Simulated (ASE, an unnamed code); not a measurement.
# A ladder of settings on 1/2<111> screw dislocation dipole in a Li-Mo solid solution (120 atoms)

One fixed geometry of 1/2<111> screw dislocation dipole in a Li-Mo solid solution (120 atoms) is solved on a ladder of settings. A setting counts as converged where the r.m.s. difference of forces stays under 1 % of the r.m.s. force.

Program: the unnamed code. Level of theory: Kohn-Sham DFT, PBE, PAW (set soft_2), plane waves. Results are calculated unless marked as measured.

### Step 1. The starting structure

The cell holds 120 atoms: 98 Li and 22 Mo. Cell: a = 33.742 Å, b = 24.397 Å, c = 2.982 Å, α = 93.5°, β = 90.0°, γ = 90.0°. It derives from Li and Mo. Bcc Li lattice (a = 3.4438 Å, the value set for the mixture), x, y, z along [11-2], [-110], [111], 4 x 5 x 1 period; two opposite 1/2<111> screw dislocations along z, half a cell apart on one glide plane, laid by the isotropic elastic field summed over images, cell tilted by half the Burgers vector; 22 of 120 Li sites given to Mo at random (lattice constant by Vegard's rule between Li and Mo); not relaxed, displaced by a Gaussian of 0.02 Å.

What the set-up can't give: The cell is under 6 Å thick along one periodic direction, so every atom has periodic images of itself close by, which move with it. The host structure and its lattice constant were typed by rule, without a check against the phase diagram.

### Step 2. Plane-wave single point

This run is the reference for what follows, at a cutoff of 420 eV.

Input file input.yaml:

```yaml
crystal:
  lattice:
    - [33.74221, 0.0, 0.0]
    - [0.0, 24.35134, -1.4912]
    - [0.0, 0.0, 2.98242]
  atoms:
    - { symbol: Li, position: [0.87596, 0.0995, 0.17494] }
    - { symbol: Li, position: [0.9577, 0.10071, 0.48334] }
    - { symbol: Li, position: [0.75103, 0.99937, 0.16387] }
    - { symbol: Li, position: [0.83319, 0.0012, 0.47414] }
    - { symbol: Li, position: [0.91648, 0.99968, 0.82211] }
    - { symbol: Mo, position: [0.87435, 0.29986, 0.19459] }
    - { symbol: Mo, position: [0.95836, 0.30048, 0.49728] }
    - { symbol: Mo, position: [0.75068, 0.20074, 0.27476] }
    - { symbol: Mo, position: [0.83387, 0.19944, 0.55109] }
    - { symbol: Li, position: [0.91611, 0.19978, 0.85441] }
    - { symbol: Li, position: [0.62459, 0.09967, 0.24395] }
    - { symbol: Li, position: [0.70783, 0.09945, 0.5616] }
    - { symbol: Li, position: [0.791, 0.10019, 0.88009] }
    - { symbol: Li, position: [0.50044, 0.99984, 0.16941] }
    - { symbol: Li, position: [0.58289, 0.00139, 0.50866] }
    - { symbol: Li, position: [0.66629, 0.00016, 0.85036] }
    - { symbol: Li, position: [0.87507, 0.50051, 0.10641] }
    - { symbol: Li, position: [0.95812, 0.49906, 0.45127] }
    - { symbol: Li, position: [0.74988, 0.40048, 0.43265] }
    - { symbol: Mo, position: [0.83389, 0.40023, 0.53165] }
    - { symbol: Mo, position: [0.91622, 0.40103, 0.8261] }
    - { symbol: Li, position: [0.62482, 0.3004, 0.43544] }
    - { symbol: Mo, position: [0.709, 0.30125, 0.72899] }
    - { symbol: Li, position: [0.79084, 0.29881, 0.93992] }
    - { symbol: Li, position: [0.50009, 0.20072, 0.35198] }
    - { symbol: Li, position: [0.58213, 0.19975, 0.68265] }
    - { symbol: Li, position: [0.6668, 0.20063, 0.98357] }
    - { symbol: Li, position: [0.37488, 0.10015, 0.24489] }
    - { symbol: Li, position: [0.45845, 0.1001, 0.58458] }
    - { symbol: Li, position: [0.54189, 0.1001, 0.9322] }
    - { symbol: Li, position: [0.25071, 0.00015, 0.15638] }
    - { symbol: Li, position: [0.33295, 0.00035, 0.50086] }
    - { symbol: Li, position: [0.41646, 4.0e-05, 0.83537] }
    - { symbol: Li, position: [0.87541, 0.69963, 0.08004] }
    - { symbol: Li, position: [0.95857, 0.70049, 0.4217] }
    - { symbol: Li, position: [0.7501, 0.60061, 0.93273] }
    - { symbol: Li, position: [0.83318, 0.60003, 0.36338] }
    - { symbol: Li, position: [0.91685, 0.60069, 0.75044] }
    - { symbol: Li, position: [0.62521, 0.49892, 0.70627] }
    - { symbol: Li, position: [0.70738, 0.50092, 0.08812] }
    - { symbol: Li, position: [0.79165, 0.49936, 0.68184] }
    - { symbol: Li, position: [0.50117, 0.39847, 0.58024] }
    - { symbol: Li, position: [0.5843, 0.40028, 0.89515] }
    - { symbol: Mo, position: [0.66718, 0.39985, 0.21258] }
    - { symbol: Li, position: [0.37427, 0.30045, 0.4257] }
    - { symbol: Li, position: [0.45796, 0.30043, 0.77548] }
    - { symbol: Li, position: [0.54214, 0.30004, 0.11899] }
    - { symbol: Mo, position: [0.24994, 0.20071, 0.25512] }
    - { symbol: Mo, position: [0.33365, 0.20011, 0.6358] }
    - { symbol: Li, position: [0.41703, 0.20019, 0.00778] }
    - { symbol: Li, position: [0.12482, 0.098, 0.17803] }
    - { symbol: Li, position: [0.20963, 0.10036, 0.52501] }
    - { symbol: Mo, position: [0.29159, 0.0999, 0.88534] }
    - { symbol: Li, position: [0.99933, 0.99958, 0.13844] }
    - { symbol: Mo, position: [0.08348, 0.99976, 0.48306] }
    - { symbol: Mo, position: [0.16656, 0.00081, 0.81982] }
    - { symbol: Li, position: [0.8763, 0.89844, 0.11495] }
    - { symbol: Li, position: [0.95887, 0.90208, 0.45721] }
    - { symbol: Li, position: [0.75003, 0.79981, 0.06381] }
    - { symbol: Li, position: [0.83316, 0.80056, 0.41265] }
    - { symbol: Mo, position: [0.91591, 0.80026, 0.77041] }
    - { symbol: Li, position: [0.62577, 0.69991, 0.93261] }
    - { symbol: Li, position: [0.70867, 0.7002, 0.30915] }
    - { symbol: Li, position: [0.79162, 0.70095, 0.69648] }
    - { symbol: Mo, position: [0.50113, 0.60091, 0.82128] }
    - { symbol: Li, position: [0.58237, 0.60049, 0.15903] }
    - { symbol: Li, position: [0.66715, 0.60086, 0.52039] }
    - { symbol: Li, position: [0.37549, 0.49954, 0.72937] }
    - { symbol: Li, position: [0.45754, 0.49855, 0.02143] }
    - { symbol: Li, position: [0.54114, 0.49908, 0.37733] }
    - { symbol: Li, position: [0.24981, 0.3989, 0.30081] }
    - { symbol: Li, position: [0.33299, 0.39898, 0.8671] }
    - { symbol: Li, position: [0.41704, 0.39964, 0.24111] }
    - { symbol: Li, position: [0.12508, 0.30133, 0.18898] }
    - { symbol: Li, position: [0.20926, 0.30009, 0.56553] }
    - { symbol: Li, position: [0.29312, 0.29955, 0.00858] }
    - { symbol: Li, position: [0.99958, 0.19983, 0.17274] }
    - { symbol: Li, position: [0.08345, 0.20054, 0.52246] }
    [... 36 atom lines left out ...]
    - { symbol: Li, position: [0.2914, 0.90027, 0.77376] }
    - { symbol: Li, position: [1.0e-05, 0.79986, 0.10699] }
    - { symbol: Li, position: [0.08361, 0.79903, 0.44433] }
    - { symbol: Mo, position: [0.16721, 0.79984, 0.76179] }
    - { symbol: Li, position: [0.04125, 0.69956, 0.76654] }
    - { symbol: Li, position: [0.04155, 0.89963, 0.78722] }
kpoints:
  mp_grid: { grid: [1, 1, 7] }
hamiltonian:
  xc: pbe
scf:
  occupations: { method: methfessel_paxton, width: 0.15 }
output:
  forces: true
  stress: true
  populations: true
  dos:
    method: { smearing: { sigma: 0.08 } }
    de: 0.1
    projected: { site_lists: { Li: [Li], Mo: [Mo] } }
  eigenvalues: true
  write_density: true
  write_potential: true
  volumetric_format: npy
  elf: true
```

Started as:

```console
dft run input.yaml --threads 4 --pin off --max-ram 8192MiB --backend cpu --events-out ev --progress --plain --runs-dir out
```

Numbers of over 12 decimals in the logs are rounded to 6 here.

What it wrote:

```text
Engine: dft, aarch64-unknown-linux-gnu
Pseudopotentials: kind: paw
Pseudopotential: Li, paw, valence charge 3, recommended cutoff 420 eV (normal), Li.paw
Pseudopotential: Mo, paw, valence charge 14, recommended cutoff 420 eV (normal), Mo.paw
Functional definition: PBE
  parameter kappa = 0.804
  parameter beta = 0.066725
  exchange = pbe_x(kappa = kappa, mu = beta*pi^2/3)
  correlation = pbe_c(beta = beta)
Crystal: 120 atoms, lattice volume = 2450.559 Å³
Basis set: ecut = 420 eV, 47453 PW (Γ), exchange–correlation on 480×360×40 points (8 copies of the dense FFT grid, shifted against one another)
Bands: 421, of which v1, the nominal top of the filled ones, is band 301 counted from 1 (300 counted from 0)
Symmetry: 1 space group operations
Space group: P1 (ITA 1), of the structure as read, at distance tolerance 1.3e-4 Å
k-points: 4 of 7 (time reversal used)
Non-local potential: Li, projectors of the file, l = 0: 3, l = 1: 2, l = 2: 1
Non-local potential: Mo, projectors of the file, l = 0: 3, l = 1: 2, l = 2: 2, l = 3: 1
PAW form: soft (Blöchl's): semilocal exchange-correlation on the pseudo side does not see the compensation charge
PAW one-centre angular grid: Li, 110 points (default); XC on 64 Gauss nodes
PAW one-centre angular grid: Mo, 590 points (default); XC on 64 Gauss nodes
Initial density: superposition of atomic densities (neutral atoms: chi_scale 0, normalization atom), corrected by the library's trained network
Initial wavefunctions: pseudopotential atomic-orbital guess
Functional: x = pbe(κ = 0.804, μ = 0.219515), c = pbe(β = 0.066725)
SCF iter   1: F=—  HF=-129044.090893 eV  |F-HF|=—  |Δ(HF+E_count)|=         —  Δρ=6.80e-3  dr2=1.32e1  ethr=1.77e-3  ⟨swp⟩=9.8  Hψ=7342  notcnv=0
preconditioner: auto → Kerker (q_TF=auto, 2.159 Å⁻¹)  [metal: Δε(μ)=0.001 eV  Ē_g=2.964 eV  σ=0.150 eV  W_gap=0.01  n_scr=342 (ndim 8)  ℏωp=11.4 eV  f_vac=0.000  D(μ)=99.91/eV (n_scr^D=856)]
SCF iter   2: F=—  HF=-129043.937819 eV  |F-HF|=—  |Δ(HF+E_count)|=   1.53e-1  S|Δr|=    0.00e0  Δρ=3.12e-3  dr2=3.83e0  ethr=1.77e-3  ⟨swp⟩=1.0  Hψ=1940  notcnv=0
SCF iter   3: F=—  HF=-129043.904993 eV  |F-HF|=—  |Δ(HF+E_count)|=   3.28e-2  S|Δr|=    0.00e0  Δρ=1.10e-3  dr2=1.55e-1  ethr=6.36e-4  ⟨swp⟩=1.0  Hψ=1413  notcnv=0
SCF iter   4: F=—  HF=-129043.902473 eV  |F-HF|=—  |Δ(HF+E_count)|=   2.52e-3  S|Δr|=    0.00e0  Δρ=3.71e-4  dr2=2.11e-2  ethr=2.57e-5  ⟨swp⟩=1.0  Hψ=1413  notcnv=0
SCF iter   5: F=—  HF=-129043.902146 eV  |F-HF|=—  |Δ(HF+E_count)|=   3.27e-4  S|Δr|=    0.00e0  Δρ=3.06e-4  dr2=5.38e-3  ethr=3.51e-6  ⟨swp⟩=1.0  Hψ=1413  notcnv=0
SCF iter   6: F=—  HF=-129043.901841 eV  |F-HF|=—  |Δ(HF+E_count)|=   3.05e-4  S|Δr|=    0.00e0  Δρ=6.38e-5  dr2=4.19e-4  ethr=8.94e-7  ⟨swp⟩=1.2  Hψ=1414  notcnv=0
SCF iter   7: F=—  HF=-129043.901818 eV  |F-HF|=—  |Δ(HF+E_count)|=   2.32e-5  S|Δr|=    0.00e0  Δρ=4.54e-5  dr2=1.00e-4  ethr=6.96e-8  ⟨swp⟩=1.0  Hψ=1413  notcnv=0
SCF iter   8: F=—  HF=-129043.901817 eV  |F-HF|=—  |Δ(HF+E_count)|=   6.04e-7  S|Δr|=    0.00e0  Δρ=1.55e-5  dr2=1.46e-5  ethr=1.66e-8  ⟨swp⟩=2.0  Hψ=1838  notcnv=0
SCF iter   9: F=—  HF=-129043.901771 eV  |F-HF|=—  |Δ(HF+E_count)|=   4.66e-5  S|Δr|=    0.00e0  Δρ=5.09e-6  dr2=1.45e-6  ethr=2.42e-9  ⟨swp⟩=2.0  Hψ=2829  notcnv=0
SCF iter  10: F=—  HF=-129043.901771 eV  |F-HF|=—  |Δ(HF+E_count)|=   3.84e-9  S|Δr|=    0.00e0  Δρ=1.90e-6  dr2=1.90e-7  ethr=2.40e-10  ⟨swp⟩=2.0  Hψ=2056  notcnv=0
SCF iter  11: F=-129043.901771 eV  HF=-129043.901771 eV  |F-HF|=4.88e-8  |Δ(HF+E_count)|=   1.43e-9  S|Δr|=    0.00e0  Δρ=1.40e-6  dr2=6.48e-8  ethr=1.66e-11  ⟨swp⟩=13.5  Hψ=10252  notcnv=0
SCF 1 converged in 11 iterations: F = -129043.901771 eV  dr2 = 6.48e-8
  greatest PAW one-centre occupation: 1.000 electrons in one spin orbital (limit 2), on the Li atom at site 83 (counted from 0), in its partial waves of l = 0
SCF converged after 11 iterations
Stability not checked: this state was not tested for a lower state beside it, because cold or Methfessel-Paxton smearing, or corrected tetrahedra, fill the levels in a way that the test cannot read (fill_not_monotonic; see scf.lower_state_search)
Free energy (F): -129043.901771 eV
Harris-Foulkes:  -129043.901771 eV  (|F-HF|=4.88e-8)
Internal energy: -129043.853939 eV  (E = F + TS)
E sigma→0 (E₀):  -129043.889813 eV
Entropy (-TS):   -0.047832 eV (-0.399 meV/atom)
Fermi energy:    3.375047 eV
Step filling:    the computed levels leave a gap of 0.0020 eV = 0.0 smearing widths at the electron count; against every level under it full and every level over it empty, smearing changes F+E_penalty+E_count by -18.238 meV and its σ→0 estimate by -6.280 meV
--- Per-component energies (eV) ---
  E_band       = -14605.025301
  E_kinetic    = 11594.157605
  E_local      = -88631.600980  (includes V_loc(G=0)·N_el)
  E_nonlocal   = -78.651442
  E_hartree    = 36546.096731
  E_xc         = -4926.091999
  E_vxc        = -6175.677061  (∫ρ·V_xc dr)
  E_paw        = -72487.409194  (= ΣΔE_a)
  E_vpaw       = -4405.455225  (= ΣTr[D̂ρ^β])
  E_aug_tail   = 0.002172  (compensation charges beyond the density's cutoff)
  E_ewald      = -11060.356833
  E_smearing   = -0.047832  (= −TS)
  E_closure    = -0.000000  (closes the sum)
  Σ components = -129043.901771   (vs F -129043.901771, Δ=0.00e0)
--- Forces (eV/Å), atoms counted from 1 ---
  atom   1  Li    -0.22774908     0.22632825    -0.10494304
  atom   2  Li     0.37590620    -0.11933371    -0.05700101
  atom   3  Li    -0.08393645    -0.04266013     0.00627711
  atom   4  Li     0.02544764    -0.02060353     0.01875120
  atom   5  Li    -0.01906212     0.00225407    -0.02842310
  atom   6  Mo     0.44643705     0.62214100     0.57247750
  atom   7  Mo    -2.53587097     1.79773043     0.07671749
  atom   8  Mo     1.07006527     1.33531332     0.53628742
  atom   9  Mo    -1.29254589     1.21548343    -0.54181022
  atom  10  Li    -0.13094646     0.38000143     0.04684110
  atom  11  Li    -0.01068799     0.04130681     0.01183858
  atom  12  Li     0.13801123     0.21112361     0.07757244
  atom  13  Li     0.01860470     0.43573577    -0.02156920
  atom  14  Li     0.14065850    -0.29945740     0.07903770
[...]
atom 119  Li     0.00868986     0.02765937     0.00051445
  atom 120  Li     0.14021898     0.20913697     0.09102114
  max |Σ_I F_I| component: 4.77e-5 eV/Å
--- Stress (GPa, compression-positive) ---
       -5.299621       0.661006      -0.078394
        0.661006      -4.685192      -0.204833
       -0.078394      -0.204833     -10.374045
  P = ⅓ Tr σ = -6.7863 GPa (-67.863 kbar)
--- Band table (eV) ---
  k-point 0: bands = ["-57.7243", "-57.6467", "-57.5524", "-57.5250", [... 405 levels ...], "5.7468", "5.7922", "5.9108", "6.0206", "6.1872", "6.5637", "6.6587", "6.7404", "6.7951", "7.0043", "7.0107", "7.1046"]
[...]
--- Löwdin populations: 120 sites ---
  site symbol       q [e]
     0     Li      2.7955
     1     Li      2.7752
     2     Li      2.9023
[...]
119     Li      2.7795
  spilling = 0.017467 (of n_electrons = 602.000000)
```

Run time: 12 min. Hardware: 4 threads of Arm Neoverse V2, shared host; peak memory 6.3 GiB; 46 min of CPU time.

The column dr2 measures how far the density is from self-consistency, as an energy; F and HF (Harris–Foulkes) agree once it is small.

The program notes that it cut back its work space to fit the memory limit.

Read from the output:

```
free energy                             : -129043.9018 eV
free energy per atom                    : -1075.3658 eV/atom
SCF cycles                              : 11
pressure                                : -6.786 GPa
r.m.s. force component                  : 0.5279 eV/Å
longest force                           : 3.51 eV/Å
Fermi energy                            : 3.375 eV
levels partly filled by over 2 per cent : 48
spilling of the projection              : 0.01747
```

The r.m.s. force component of 0.53 eV/Å and the pressure of -6.8 GPa set the scale for the differences below.

### Step 3. Functional BLYP

BLYP pairs Becke exchange with LYP correlation, a common choice for molecules and liquids; it tends to underbind solids.

This step: Kohn-Sham DFT, BLYP, PAW (set soft_2), plane waves (unnamed code).

input.yaml, the sections that differ from step 2:

```yaml
hamiltonian:
  xc: blyp
output:
  forces: true
  stress: true
  populations: intrinsic
  dos:
    method: { smearing: { sigma: 0.08 } }
    de: 0.1
    projected: { site_lists: { Li: [Li], Mo: [Mo] } }
  eigenvalues: true
# crystal, kpoints, scf: as in step 2
```

What it wrote:

```text
[...]
Crystal: 120 atoms, lattice volume = 2450.559 Å³
Basis set: ecut = 420 eV, 47453 PW (Γ), exchange–correlation on 480×360×40 points (8 copies of the dense FFT grid, shifted against one another)
Bands: 421, of which v1, the nominal top of the filled ones, is band 301 counted from 1 (300 counted from 0)
Symmetry: 1 space group operations
[...]
k-points: 4 of 7 (time reversal used)
[...]
SCF iter   1: F=—  HF=-129369.522469 eV  |F-HF|=—  |Δ(HF+E_count)|=         —  Δρ=1.30e-2  dr2=2.06e1  ethr=1.77e-3  ⟨swp⟩=9.8  Hψ=7323  notcnv=0
[...]
SCF iter  12: F=—  HF=-129368.740242 eV  |F-HF|=—  |Δ(HF+E_count)|=   7.42e-8  S|Δr|=    0.00e0  Δρ=1.97e-6  dr2=1.69e-7  ethr=1.66e-11  ⟨swp⟩=10.0  Hψ=7062  notcnv=0
SCF iter  13: F=-129368.740242 eV  HF=-129368.740242 eV  |F-HF|=3.69e-8  |Δ(HF+E_count)|=   1.62e-8  S|Δr|=    0.00e0  Δρ=1.03e-6  dr2=5.95e-8  ethr=1.66e-11  ⟨swp⟩=3.0  Hψ=3936  notcnv=0
SCF 1 converged in 13 iterations: F = -129368.740242 eV  dr2 = 5.95e-8
[...]
SCF converged after 13 iterations
[...]
Free energy (F): -129368.740242 eV
[...]
Internal energy: -129368.691594 eV  (E = F + TS)
E sigma→0 (E₀):  -129368.728080 eV
Entropy (-TS):   -0.048648 eV (-0.405 meV/atom)
Fermi energy:    3.828942 eV
[...]
Σ components = -129368.740242   (vs F -129368.740242, Δ=0.00e0)
--- Forces (eV/Å), atoms counted from 1 ---
  atom   1  Li    -0.20454179     0.22343965    -0.09299854
  atom   2  Li     0.37691686    -0.13605790    -0.04629941
  atom   3  Li    -0.06684844    -0.05180264     0.00684442
  atom   4  Li     0.01693537    -0.03486191     0.01770950
[...]
atom 120  Li     0.13808703     0.21701537     0.08201315
  max |Σ_I F_I| component: 1.52e-5 eV/Å
--- Stress (GPa, compression-positive) ---
       -4.782447       0.603098      -0.090598
        0.603098      -4.230195      -0.211888
       -0.090598      -0.211888      -9.368029
  P = ⅓ Tr σ = -6.1269 GPa (-61.269 kbar)
--- Band table (eV) ---
[...]
--- intrinsic populations: 120 sites ---
  site symbol       q [e]
     0     Li      2.8337
     1     Li      2.8147
     2     Li      2.9737
[...]
119     Li      2.8177
  spilling = -0.000000 (of n_electrons = 602.000000)
```

Wall time 12 min (4 threads); peak memory 6.3 GiB.

Forces differ from the reference by 69 meV/Å r.m.s., 13 % of their size; the pressure by +0.66 GPa.

[end of part 1 of 2]

[Logs are printed without paths, hosts, clocks, repeated set-up lines and the standing remarks that a program may print on its own settings, such as how far it seeks lower states.]

[Hosts, paths, dates, database ids (printed as entryN), source tags and the programs' standing remarks are cut or masked in the printed files.]
